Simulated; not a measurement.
# Simulated STM of Pb(110)-(2x1)-N added row, part 2 of 2

Wanted: filled- and empty-state images of Pb(110)-(2x1)-N added row.

Plane-wave DFT, PBE, built-in PAW (the session's first sound run).

So far, work function, upper face (eV): step 2 (relaxing the slab) 3.49.

## 3. Images and spectra (continued)

Band density in the cb plane at fractional x = 0.500, with atoms of Pb and N within 0.2 Å of it.

Values in Å⁻³, 10 rows by 16 columns, each cell a mean:
```
0.00 0.01 0.01 0.02 0.02 0.01 0.02 0.01 0.18 0.16 0.01 0.00 0.00 0.00 0.00 0.00
0.00 0.01 0.02 0.02 0.03 0.02 0.02 0.01 0.02 0.02 0.00 0.00 0.00 0.00 0.00 0.00
0.00 0.01 0.02 0.03 0.03 0.03 0.02 0.03 0.02 0.00 0.00 0.00 0.00 0.00 0.00 0.00
0.00 0.01 0.02 0.02 0.03 0.02 0.01 0.03 0.03 0.00 0.00 0.00 0.00 0.00 0.00 0.00
0.00 0.01 0.01 0.01 0.02 0.01 0.00 0.02 0.02 0.00 0.00 0.00 0.00 0.00 0.00 0.00
0.00 0.01 0.01 0.02 0.02 0.01 0.01 0.02 0.02 0.00 0.00 0.00 0.00 0.00 0.00 0.00
0.00 0.01 0.02 0.02 0.03 0.02 0.01 0.03 0.02 0.00 0.00 0.00 0.00 0.00 0.00 0.00
0.00 0.01 0.02 0.03 0.03 0.03 0.02 0.03 0.02 0.00 0.00 0.00 0.00 0.00 0.00 0.00
0.00 0.01 0.02 0.02 0.03 0.02 0.02 0.01 0.04 0.04 0.00 0.00 0.00 0.00 0.00 0.00
0.00 0.01 0.01 0.01 0.01 0.01 0.01 0.01 0.25 0.23 0.01 0.00 0.00 0.00 0.00 0.00
```
Columns run along c (16.0 Å, from fractional 0.27 to 0.93 of the cell), rows up along b (7.0 Å). Atoms in or near the plane, at fractional coordinates: Pb at (0.43, 0.25), Pb at (0.43, 0.75), Pb at (0.57, 0.26), Pb at (0.57, 0.74), N at (0.63, 0.00).

By hand: a state at energy E under a flat barrier decays with κ = 0.512 √(barrier in eV) Å⁻¹. For the window at +0.05 V the mean barrier is 3.45 − (+0.03) = 3.43 eV, so κ = 0.95 Å⁻¹ for states at the zone centre; the fit gives 1.13 Å⁻¹. It is larger, as for states with momentum along the surface, which decay faster.

Over the biases and setpoints the corrugation runs from 0.33 to 1.9 Å.

## 4. A changed input

A run with a changed input: it repeats the earlier run that gave the images with kpoints.mp_grid.grid from [12, 10, 1] to [3, 2, 1]; its output block differs too.

input.yaml reads:

```yaml
crystal:
  lattice:
    - [4.95, 0.0, 0.0]
    - [0.0, 7.0003571337, 0.0]
    - [0.0, 0.0, 24.1003571337]
  atoms:
    - { symbol: Pb, position: [0.0, 0.0, 0.352691869] }
    - { symbol: Pb, position: [0.0, 0.5, 0.352691869] }
    - { symbol: Pb, position: [0.5, 0.25, 0.4253086055] }
    - { symbol: Pb, position: [0.5, 0.75, 0.4253086055] }
    - { symbol: Pb, position: [0.0, 0.0, 0.4968125677] }
    - { symbol: Pb, position: [0.0, 0.5, 0.4922894937] }
    - { symbol: Pb, position: [0.5, 0.2560084471, 0.5727989719] }
    - { symbol: Pb, position: [0.5, 0.7439915529, 0.5727989719] }
    - { symbol: Pb, position: [0.0, 0.0, 0.6467491813] }
    - { symbol: "N", position: [0.5, 0.0, 0.6308470188] }
kpoints:
  mp_grid: { grid: [3, 2, 1] }
hamiltonian:
  xc: pbe
scf:
  occupations: { method: fermi_dirac, width: 0.05 }
  convergence: { dr2_threshold: 1.0e-09 }
  n_extra_bands: 22
efield:
  axis: 3
  dipole_correction: true
  ramp_position: 0.97
  ramp_width: 0.06
output:
  band_densities: [{ e_range: [-0.4, 0] }, { e_range: [0, 0.4] }]
  write_potential: true
  write_density: true
  volumetric_format: npy
```

Command:

```sh
$ dft run input.yaml --threads 4 --pin off --max-ram 6144MiB --backend cpu --events-out ev --progress --plain --runs-dir out
```

Elapsed: 8.7 s, on 4 threads of Intel Xeon Platinum 8375C at 2.90GHz (Ice Lake), shared host; peak memory 1.5 GiB; 27 s of CPU time.

| quantity | this run | earlier run | difference |
| --- | --- | --- | --- |
| work function, upper face (eV) | 3.543 | 3.452 | 0.091 |
| work function, lower face (eV) | 3.468 | 3.557 | -0.089 |
| dipole along the normal (e·Å) | -0.01441 | 0.02017 | -0.035 |
| decay constant at -0.4 V (Å⁻¹) | 1.217 | 1.118 | 0.099 |
| decay constant at +0.4 V (Å⁻¹) | 1.094 | 0.9938 | 0.10 |
| corrugation at +0.4 V, setpoint from 3 Å (Å) | 1.560 | 1.441 | 0.12 |

What moves beyond 0.01 in its unit (for the dipole 0.5 % and 5e-5 e·Å, for corrugations under 0.1 Å a tenth of their size): dipole along the normal (-0.0346 e·Å), corrugation at +0.4 V, setpoint from 3 Å (+0.119 Å), decay constant at +0.4 V (+0.1 Å⁻¹), decay constant at -0.4 V (+0.0987 Å⁻¹) and work function, upper face (+0.0913 eV), among others.

The change shows in the results, which are not taken further.

## 5. A changed input

An input spoilt on purpose, to show how the run answers: it repeats the earlier run that gave the images with efield.axis from 3 to 1, and scf.max_iter set to 75; its output block differs too.

Edit input.yaml of step 4 so:

```diff
@@ -17,3 +17,3 @@
 kpoints:
-  mp_grid: { grid: [3, 2, 1] }
+  mp_grid: { grid: [12, 10, 1] }
 hamiltonian:
@@ -24,4 +24,5 @@
   n_extra_bands: 22
+  max_iter: 75
 efield:
-  axis: 3
+  axis: 1
   dipole_correction: true
```

Run time: 0.63 s. Hardware: 4 threads; peak memory 1.4 GiB.

The input was rejected at the start.

The program's message: “Error: efield: ion 0 (Pb) at fractional coordinate 0.0000 along the field axis lies inside the sawtooth ramp with 2 of the planes that the density is read on at each end, [0.9144, 0.0856] — the ramp m …”

The fault put into the input: the field along an axis without vacuum.

## 6. Outcome

```yaml
work_function: 3.45 eV
filled_states_sample_bias_minus_0p05_v_setpoint_the_mean_density_at_3_a: corrugation 1.3 Å, highest over Pb
filled_states_sample_bias_minus_0p05_v_setpoint_the_mean_density_at_5_a: corrugation 0.50 Å, highest over Pb
filled_states_sample_bias_minus_0p4_v_setpoint_the_mean_density_at_3_a: corrugation 1.5 Å, highest over Pb
filled_states_sample_bias_minus_0p4_v_setpoint_the_mean_density_at_5_a: corrugation 0.69 Å, highest over Pb
filled_states_sample_bias_minus_1p2_v_setpoint_the_mean_density_at_3_a: corrugation 1.9 Å, highest over Pb
filled_states_sample_bias_minus_1p2_v_setpoint_the_mean_density_at_5_a: corrugation 1.1 Å, highest over Pb
empty_states_sample_bias_plus_0p05_v_setpoint_the_mean_density_at_3_a: corrugation 0.84 Å, highest 1.5 Å off the nearest upper atom (Pb)
empty_states_sample_bias_plus_0p05_v_setpoint_the_mean_density_at_5_a: corrugation 0.33 Å, highest 1.9 Å off the nearest upper atom (Pb)
empty_states_sample_bias_plus_0p4_v_setpoint_the_mean_density_at_3_a: corrugation 1.4 Å, highest over Pb
empty_states_sample_bias_plus_0p4_v_setpoint_the_mean_density_at_5_a: corrugation 0.84 Å, highest over Pb
empty_states_sample_bias_plus_1p2_v_setpoint_the_mean_density_at_3_a: corrugation 1.8 Å, highest over Pb
empty_states_sample_bias_plus_1p2_v_setpoint_the_mean_density_at_5_a: corrugation 1.0 Å, highest over Pb
```

**Reading.** The bright spots lie over Pb in the filled states and over a site between the upper atoms or, by bias and height, over Pb in the empty states, with corrugations from 0.33 to 1.9 Å. Between 3 and 5 Å the density falls as exp(−2κz) with κ from 0.88 to 1.17 Å⁻¹, so the current drops by a factor of 5.9 to 10 per ångström. Windows of 0.1 eV or less hold few states of the mesh, so their images are sensitive to sampling. The Tersoff-Hamann model takes an s-wave tip and leaves out forces between tip and sample. The in-plane cell was held at the value typed in, not relaxed. Spin-orbit coupling is left out, which matters for the bands of elements this heavy.

[Logs are printed without paths, hosts, clocks, repeated set-up lines and the standing remarks that a program may print on its own settings, such as how far it seeks lower states.]

[Hosts, paths, dates, database ids (printed as entryN), source tags and the programs' standing remarks are cut or masked in the printed files.]
